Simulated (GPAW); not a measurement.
# MgBr2 (1T monolayer): sheet polarisability

Aim: the sheet polarisability of MgBr2 (1T monolayer), with and without local fields.

Method: PBE and many-body steps on it, plane waves, in GPAW 26.7.0.

### 1. Starting point

The cell holds 3 atoms: 1 Mg and 2 Br. Cell: a = 3.883 Å, b = 3.883 Å, c = 14.000 Å, α = 90.0°, β = 90.0°, γ = 120.0°. Vacuum lies along c.

Structure file:

```cif
data_structure
_symmetry_space_group_name_H-M 'P 1'
_symmetry_Int_Tables_number 1
_cell_length_a 3.8830
_cell_length_b 3.8830
_cell_length_c 14.0000
_cell_angle_alpha 90.000
_cell_angle_beta 90.000
_cell_angle_gamma 120.000
_cell_volume 182.81
loop_
_atom_site_label
_atom_site_type_symbol
_atom_site_fract_x
_atom_site_fract_y
_atom_site_fract_z
_atom_site_occupancy
Mg1 Mg 0.00000 0.00000 0.50000 1
Br2 Br 0.33333 0.66667 0.60777 1
Br3 Br 0.66667 0.33333 0.39223 1
```

The structure was relaxed with PBE. The runs that relaxed it are not among those shown.

### 2. Empty states on the mesh, 15×15×1 mesh, 76 bands

This step: GPAW 26.7.0; DFT, PBE, plane waves, PAW.

The sums over transitions need many empty states on a uniform mesh; this step solves for them.

run.py

```python
import json
import numpy as np
from gpaw.mpi import world
from gpaw import GPAW

calc = GPAW('gs.gpw').fixed_density(kpts={'size': (15, 15, 1), 'gamma': True},
    nbands=88,
    convergence={'bands': 76},
    txt='nscf.txt')
calc.write('full.gpw', mode='all')
res = {}
kpts = calc.get_ibz_k_points()
res['kpts'] = kpts
res['eigenvalues'] = [calc.get_eigenvalues(kpt=k) for k in range(len(kpts))]
res['n_electrons'] = calc.get_number_of_electrons()

if world.rank == 0:
    with open('result.json', 'w') as f:
        json.dump(res, f, default=lambda x: x.tolist())
```

The run is started by

```bash
> mpirun -n 4 gpaw python run.py
```

Numbers of over 12 decimals in the logs are rounded to 6 here.

Output:

```text
Diagonalizing LCAO Hamiltonian
Converting LCAO to pw mode
convergence criteria:
- Maximum integral of absolute [eigenst]ate change: 4e-08 eV^2 / valence electron
maximum number of iterations: 100

SCF iterations
|iter     |     time |      energy | eigst |  dens |
|iter:   1|  |             | +3.86 |       |
|iter:   2|  |             | +2.61 |       |
|iter:   3|  |             | +1.60 |       |
[...]
|iter:  12|  |             | -6.52 |       |
|iter:  13|  |             | -7.05 |       |
|iter:  14|  |             | -7.46c|       |
SCF steps: 14
  __  _  _
 | _ |_)|_||  |
 |__||  | ||/\| - 26.7.0

Input parameters:
  mode=PW(ecut=450.000000),
  convergence={'bands': 76},
  gpts=array([20, 20, 70]),
  kpts=MonkhorstPack(size=(15, 15, 1), gamma=True),
  maxiter=100,
  nbands=88,
  occupations=Occupations(name='fermi-dirac', width=0.001, fixmagmom=False),
  parallel={},
  xc=XC(name='PBE')
# Writing to full.gpw (mode='all')
  [... matrices ...]

timing:  # [seconds]
  Total: 0.069  # ━━━━━━━━━━━━━━━━━━━━━━━━━━━━━━━━━━━━━━━━━━━━━━━━━━━━━━━━━━━
```

Elapsed: 51 s, on 4 MPI ranks of Arm Neoverse V1, shared host; peak memory 0.97 GiB; 3.4 min of CPU time.

Numbers from this step:

- gap: 4.767 eV
- k of the valence top: 0, 0, 0
- k of the conduction bottom: 0, 0, 0
- least direct gap: 4.767 eV
- k points computed: 27
- lowest point of the top converged band, above the valence top: 30.40 eV

On this mesh the gap is 4.767 eV.

### 3. RPA response

The response function is computed on a frequency grid, with local fields up to the given cutoff.

This step: linear response, RPA, on PBE, plane waves, PAW.

run.py

```python
import json
import numpy as np
from gpaw.mpi import world
from gpaw.response.df import DielectricFunction

df = DielectricFunction('full.gpw',
    ecut=50,
    nbands=76,
    eta=0.2,
    frequencies={'type': 'nonlinear', 'domega0': 0.05, 'omega2': 10.0},
    intraband=False,
    truncation='2D',
    txt='df.txt')
res = {'optical': {}, 'eels': []}
for d in 'x':
    y0, y = df.get_polarizability(direction=d, xc='RPA', filename=None)
    res['optical'][d] = [y0.real, y0.imag, y.real, y.imag]
res['w'] = df.get_frequencies()
for q_c in [[0.0666666667, 0, 0], [0.2, 0, 0], [0.4666666667, 0, 0], [0.8, 0, 0], [1.2, 0, 0]]:
    res['eels'].append(df.get_eels_spectrum(q_c=q_c, xc='RPA', filename=None))

if world.rank == 0:
    with open('result.json', 'w') as f:
        json.dump(res, f, default=lambda x: x.tolist())
```

The run is started by

```bash
> mpirun -n 4 gpaw python run.py
```

Output:

```text
Using integrator: PointIntegrator
NonLinearFrequencyDescriptor(from 0.000 to 107.066 eV, 395 points)
Nonperiodic BCs:  [False False  True]
Using integrator: PointIntegrator
NonLinearFrequencyDescriptor(from 0.000 to 107.066 eV, 395 points)
Nonperiodic BCs:  [False False  True]

Calculating chi0 body with:
    Ground state adapter containing:
    Number of spins: 1
    Number of kpoints: 225
    Number of irreducible kpoints: 27
    Number of completely occupied states: 12
    Number of partially occupied states: 12
    Occupied states memory: 5.126953125 M / cpu

    Linear response parametrization:
    q_c: [0.0, 0.0, 0.0]
    Number of frequency points: 395
    Planewave cutoff: 50.0
    Number of bands: 76
    Number of planewaves: 137
    Broadening (eta): 0.2
    comm.size: 4
    kncomm.size: 4
    blockcomm.size: 1

    Memory estimate of potentially large arrays:
        chi0_wGG: 113.124924 M / cpu
Integrating chi0 body.

Symmetries of q_c:
    Direct symmetries (Uq -> q): 12
    Indirect symmetries (TUq -> q): 0
In total 12 allowed symmetries.

  [... matrices ...]
27 groups of equivalent kpoints. 88.0% reduction.

Integral kind: spectral function

Calculating chi0 optical extensions with:
    Ground state adapter containing:
    Number of spins: 1
    Number of kpoints: 225
    Number of irreducible kpoints: 27
    Number of completely occupied states: 12
    Number of partially occupied states: 12
    Occupied states memory: 5.126953125 M / cpu

    Linear response parametrization:
    Number of frequency points: 395
    Planewave cutoff: 50.0
    Number of bands: 76
    Number of planewaves: 137
    Broadening (eta): 0.2
Integrating chi0 head and wings.

Symmetries of q_c:
    Direct symmetries (Uq -> q): 12
    Indirect symmetries (TUq -> q): 0
In total 12 allowed symmetries.

  [... matrices ...]
27 groups of equivalent kpoints. 88.0% reduction.

Integral kind: spectral function wings

Calculating chi0 body with:
    Ground state adapter containing:
    Number of spins: 1
    Number of kpoints: 225
    Number of irreducible kpoints: 27
    Number of completely occupied states: 12
    Number of partially occupied states: 12
    Occupied states memory: 5.126953125 M / cpu

    Linear response parametrization:
    q_c: [0.0666666667, 0.0, 0.0]
    Number of frequency points: 395
    Planewave cutoff: 50.0
    Number of bands: 76
    Number of planewaves: 144
    Broadening (eta): 0.2
    comm.size: 4
    kncomm.size: 4
    blockcomm.size: 1

    Memory estimate of potentially large arrays:
        chi0_wGG: 124.98046875 M / cpu
Integrating chi0 body.

Symmetries of q_c:
    Direct symmetries (Uq -> q): 2
    Indirect symmetries (TUq -> q): 0
In total 2 allowed symmetries.

  [... matrices ...]
120 groups of equivalent kpoints. 46.666667% reduction.

Integral kind: spectral function

[... 4 further calls ...]
```

It took 67 s on 4 MPI ranks; peak memory 2.6 GiB; 4.4 min of CPU time.

This step gave:

```
static polarisability of the sheet (Å) : 1.113
the same without local fields          : 1.410
```

The static value is 1.11.

RPA, broadening 0.2 eV. Table of Im polarisability of the sheet by photon energy; read off at these points:

```
photon energy (eV)  xx, no local fields (Å)  xx, local fields (Å)
               0.0                        0                     0
               1.0                  0.00925               0.00705
               2.0                   0.0211                0.0161
               3.0                    0.041                0.0318
               4.0                   0.0942                0.0758
               5.0                    0.683                 0.615
               6.0                     1.05                 0.844
               7.0                     3.48                  2.55
               7.2                     3.69                  2.81
               8.0                     2.76                  1.84
               8.6                     2.96                  1.83
               9.0                     2.81                  1.67
              10.0                     2.77                  1.90
              11.0                     1.38                  1.27
              12.0                    0.893                 0.859
              13.0                    0.783                 0.867
              14.0                    0.425                 0.521
              15.0                    0.405                 0.398
              16.0                    0.345                 0.350
              17.0                    0.304                 0.290
              18.0                    0.250                 0.281
              19.0                    0.251                 0.232
              20.0                    0.232                 0.260
              21.0                    0.166                 0.206
              22.0                    0.131                 0.189
              23.0                    0.120                 0.161
              24.0                   0.0943                 0.166
              25.0                   0.0772                 0.153
              26.0                   0.0620                 0.147
              27.0                   0.0530                 0.133
              28.0                   0.0502                 0.126
              29.0                   0.0422                 0.123
              30.0                   0.0348                 0.126
              31.0                   0.0283                 0.141
              32.0                   0.0157                 0.173
              33.0                  0.00714                0.0979
              34.0                  0.00436                0.0399
              35.0                  0.00287                0.0120
              36.0                  0.00252               0.00603
              37.0                  0.00230               0.00391
              38.0                  0.00197               0.00279
              39.0                  0.00190               0.00218
```

### 4. RPA response, local-field cutoff (15×15×1 mesh, 76 bands, screening to 100 eV, broadening 0.2 eV)

Changes to run.py since step 3:

```diff
@@ -6,3 +6,3 @@
 df = DielectricFunction('full.gpw',
-    ecut=50,
+    ecut=100,
     nbands=76,
@@ -18,3 +18,3 @@
 res['w'] = df.get_frequencies()
-for q_c in [[0.0666666667, 0, 0], [0.2, 0, 0], [0.4666666667, 0, 0], [0.8, 0, 0], [1.2, 0, 0]]:
+for q_c in [[0.4666666667, 0, 0]]:
     res['eels'].append(df.get_eels_spectrum(q_c=q_c, xc='RPA', filename=None))
```

The run is started by

```bash
> mpirun -n 4 gpaw python run.py
```

Output:

```text
Using integrator: PointIntegrator
NonLinearFrequencyDescriptor(from 0.000 to 107.066 eV, 395 points)
Nonperiodic BCs:  [False False  True]
Using integrator: PointIntegrator
NonLinearFrequencyDescriptor(from 0.000 to 107.066 eV, 395 points)
Nonperiodic BCs:  [False False  True]

Calculating chi0 body with:
    Ground state adapter containing:
    Number of spins: 1
    Number of kpoints: 225
    Number of irreducible kpoints: 27
    Number of completely occupied states: 12
    Number of partially occupied states: 12
    Occupied states memory: 5.126953125 M / cpu

    Linear response parametrization:
    q_c: [0.0, 0.0, 0.0]
    Number of frequency points: 395
    Planewave cutoff: 100.0
    Number of bands: 76
    Number of planewaves: 401
    Broadening (eta): 0.2
    comm.size: 4
    kncomm.size: 4
    blockcomm.size: 1

    Memory estimate of potentially large arrays:
        chi0_wGG: 969.183273 M / cpu
Integrating chi0 body.

Symmetries of q_c:
    Direct symmetries (Uq -> q): 12
    Indirect symmetries (TUq -> q): 0
In total 12 allowed symmetries.

  [... matrices ...]
27 groups of equivalent kpoints. 88.0% reduction.

Integral kind: spectral function

Calculating chi0 optical extensions with:
    Ground state adapter containing:
    Number of spins: 1
    Number of kpoints: 225
    Number of irreducible kpoints: 27
    Number of completely occupied states: 12
    Number of partially occupied states: 12
    Occupied states memory: 5.126953125 M / cpu

    Linear response parametrization:
    Number of frequency points: 395
    Planewave cutoff: 100.0
    Number of bands: 76
    Number of planewaves: 401
    Broadening (eta): 0.2
Integrating chi0 head and wings.

Symmetries of q_c:
    Direct symmetries (Uq -> q): 12
    Indirect symmetries (TUq -> q): 0
In total 12 allowed symmetries.

  [... matrices ...]
27 groups of equivalent kpoints. 88.0% reduction.

Integral kind: spectral function wings

Calculating chi0 body with:
    Ground state adapter containing:
    Number of spins: 1
    Number of kpoints: 225
    Number of irreducible kpoints: 27
    Number of completely occupied states: 12
    Number of partially occupied states: 12
    Occupied states memory: 5.126953125 M / cpu

    Linear response parametrization:
    q_c: [0.4666666667, 0.0, 0.0]
    Number of frequency points: 395
    Planewave cutoff: 100.0
    Number of bands: 76
    Number of planewaves: 414
    Broadening (eta): 0.2
    comm.size: 4
    kncomm.size: 4
    blockcomm.size: 1

    Memory estimate of potentially large arrays:
        chi0_wGG: 1033.041687 M / cpu
Integrating chi0 body.

Symmetries of q_c:
    Direct symmetries (Uq -> q): 2
    Indirect symmetries (TUq -> q): 0
In total 2 allowed symmetries.

  [... matrices ...]
120 groups of equivalent kpoints. 46.666667% reduction.

Integral kind: spectral function
```

The job ended after 82 s (4 MPI ranks; peak memory 13 GiB; 5.4 min of CPU time).

This step gave:

```yaml
static_polarisability_of_the_sheet_a: 1.100
the_same_without_local_fields: 1.410
```

The static value is 1.10.

RPA, broadening 0.2 eV. Table of Im polarisability of the sheet by photon energy; read off at these points:

```
photon energy (eV)  xx, no local fields (Å)  xx, local fields (Å)
               0.0                        0                     0
               1.0                  0.00925               0.00683
               2.0                   0.0211                0.0156
               3.0                    0.041                0.0305
               4.0                   0.0942                0.0718
               5.0                    0.683                 0.569
               6.0                     1.05                 0.785
               7.0                     3.48                  2.41
               7.2                     3.69                  2.70
               7.4                     3.47                  2.74
               8.0                     2.76                  1.89
               8.6                     2.96                  1.88
               9.0                     2.81                  1.71
              10.0                     2.77                  1.91
              11.0                     1.38                  1.28
              12.0                    0.893                 0.864
              13.0                    0.783                 0.857
              14.0                    0.425                 0.529
              15.0                    0.405                 0.402
              16.0                    0.345                 0.352
              17.0                    0.304                 0.292
              18.0                    0.250                 0.284
              19.0                    0.251                 0.237
              20.0                    0.232                 0.263
              21.0                    0.166                 0.209
              22.0                    0.131                 0.193
              23.0                    0.120                 0.162
              24.0                   0.0943                 0.162
              25.0                   0.0772                 0.150
              26.0                   0.0620                 0.144
              27.0                   0.0530                 0.129
              28.0                   0.0502                 0.122
              29.0                   0.0422                 0.119
              30.0                   0.0348                 0.122
              31.0                   0.0283                 0.135
              32.0                   0.0157                 0.165
              33.0                  0.00714                 0.108
              34.0                  0.00436                0.0475
              35.0                  0.00287                0.0150
              36.0                  0.00252               0.00727
              37.0                  0.00230               0.00457
              38.0                  0.00197               0.00310
              39.0                  0.00190               0.00232
```

### 5. RPA response, fewer bands (15×15×1 mesh, 17 bands, screening to 50 eV, broadening 0.2 eV)

Changes to run.py since step 4:

```diff
@@ -6,4 +6,4 @@
 df = DielectricFunction('full.gpw',
-    ecut=100,
-    nbands=76,
+    ecut=50,
+    nbands=17,
     eta=0.2,
@@ -18,3 +18,3 @@
 res['w'] = df.get_frequencies()
-for q_c in [[0.4666666667, 0, 0]]:
+for q_c in []:
     res['eels'].append(df.get_eels_spectrum(q_c=q_c, xc='RPA', filename=None))
```

The run is started by

```bash
> mpirun -n 4 gpaw python run.py
```

Output:

```text
Using integrator: PointIntegrator
NonLinearFrequencyDescriptor(from 0.000 to 84.961 eV, 377 points)
Nonperiodic BCs:  [False False  True]
Using integrator: PointIntegrator
NonLinearFrequencyDescriptor(from 0.000 to 84.961 eV, 377 points)
Nonperiodic BCs:  [False False  True]

Calculating chi0 body with:
    Ground state adapter containing:
    Number of spins: 1
    Number of kpoints: 225
    Number of irreducible kpoints: 27
    Number of completely occupied states: 12
    Number of partially occupied states: 12
    Occupied states memory: 5.126953125 M / cpu

    Linear response parametrization:
    q_c: [0.0, 0.0, 0.0]
    Number of frequency points: 377
    Planewave cutoff: 50.0
    Number of bands: 17
    Number of planewaves: 137
    Broadening (eta): 0.2
    comm.size: 4
    kncomm.size: 4
    blockcomm.size: 1

    Memory estimate of potentially large arrays:
        chi0_wGG: 107.969864 M / cpu
Integrating chi0 body.

Symmetries of q_c:
    Direct symmetries (Uq -> q): 12
    Indirect symmetries (TUq -> q): 0
In total 12 allowed symmetries.

  [... matrices ...]
27 groups of equivalent kpoints. 88.0% reduction.

Integral kind: spectral function

Calculating chi0 optical extensions with:
    Ground state adapter containing:
    Number of spins: 1
    Number of kpoints: 225
    Number of irreducible kpoints: 27
    Number of completely occupied states: 12
    Number of partially occupied states: 12
    Occupied states memory: 5.126953125 M / cpu

    Linear response parametrization:
    Number of frequency points: 377
    Planewave cutoff: 50.0
    Number of bands: 17
    Number of planewaves: 137
    Broadening (eta): 0.2
Integrating chi0 head and wings.

Symmetries of q_c:
    Direct symmetries (Uq -> q): 12
    Indirect symmetries (TUq -> q): 0
In total 12 allowed symmetries.

  [... matrices ...]
27 groups of equivalent kpoints. 88.0% reduction.

Integral kind: spectral function wings
```

Elapsed: 5.8 s, on 4 MPI ranks; peak memory 1.8 GiB.

Numbers from this step:

- static polarisability of the sheet (Å): 0.9272
- the same without local fields: 1.027

(Part 1 of 2 ends here.)

[Paths, hosts, dates, memory and timing lines, banners, echoed tables and standing remarks are left out of the program output.]

[Logs are printed without paths, hosts, clocks, repeated set-up lines and the standing remarks that a program may print on its own settings, such as how far it seeks lower states.]

[Runs of the session that timed out or met a known fault of the program may be left out.]

[Hosts, paths, dates, database ids (printed as entryN), source tags and the programs' standing remarks are cut or masked in the printed files.]
